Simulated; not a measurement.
## BaO (001) on SrMoO3(001): work function and capacitance: cost of one run

Plane-wave DFT, PBE, built-in PAW. The cell holds 17 atoms.

File input.yaml:

```yaml
crystal:
  lattice:
    - [3.91737157, 0.0, 0.0]
    - [0.0, 3.91737157, 0.0]
    - [0.0, 0.0, 30.3415284028]
  atoms:
    - { symbol: Sr, position: [0.0, 0.0, 0.2966231589] }
    - { symbol: O, position: [0.5, 0.5, 0.2966231589] }
    - { symbol: Mo, position: [0.5, 0.5, 0.3627472398] }
[... 8 atom lines left out ...]
    - { symbol: O, position: [0.5, 0.5, 0.5614751353] }
    - { symbol: Mo, position: [0.5, 0.5, 0.6296773543] }
    - { symbol: O, position: [0.0, 0.5, 0.6289603862] }
    - { symbol: O, position: [0.5, 0.0, 0.6289603862] }
    - { symbol: Ba, position: [0.0, 0.0, 0.6976623116] }
    - { symbol: O, position: [0.5, 0.5, 0.6978919528] }
  symmetry: { detect: false }
kpoints:
  mp_grid: { grid: [10, 10, 1] }
hamiltonian:
  xc: pbe
scf:
  occupations: { method: fermi_dirac, width: 0.1 }
  convergence: { dr2_threshold: 1.0e-10 }
efield:
  axis: 3
  dipole_correction: true
  ramp_position: 0.97
  ramp_width: 0.06
  amplitude: 0.1
output:
  write_potential: true
  write_density: true
  volumetric_format: npy
```

On the command line:

```console
$ dft run input.yaml --threads 4 --pin off --max-ram 12288MiB --backend cpu --events-out ev --progress --plain --runs-dir out
```

The cutoff in use is 420 eV. For reference, a run of the same kind (17 atoms, 21 k-points, 88 bands and 9,197 plane waves; 30 SCF cycles) took 2 min and 1.6 GiB on the same hardware.

Q: Estimate wall time and peak memory on 4 threads of Arm Neoverse V1, shared host.

A cutoff of 420 eV is a sphere of radius 10.5 Å⁻¹, so a cell of 466 Å³ holds about V·G³/6π² = 9,100 plane waves. At two electrons a band, the 142 electrons need 71 bands, and 17 more are carried. Symmetry cuts the 10×10×1 mesh from 100 to 52 points. The run has 52 k-points, 88 bands and 9,197 plane waves. Taking the work of a cycle as k-points × spins × bands × plane waves, that is 2.5 times the reference, or 4.9 min at the reference's 30 cycles. The run needed 29 SCF cycles, which makes it about 4.7 min. One copy of the wavefunctions takes 0.63 GiB at 16 bytes a coefficient, against 0.25 GiB in the reference; grids, projectors and work arrays come on top. Measured: about 4.7 min, with a peak of 2.6 GiB. The estimate holds within 25 %.

[Logs are printed without paths, hosts, clocks, repeated set-up lines and the standing remarks that a program may print on its own settings, such as how far it seeks lower states.]

[Hosts, paths, dates, database ids (printed as entryN), source tags and the programs' standing remarks are cut or masked in the printed files.]

[Maps of the electrostatic potential energy from the program leave out the sawtooth potential of an applied field or a dipole correction, so their vacuum need not be flat; planar profiles and work functions include it.]
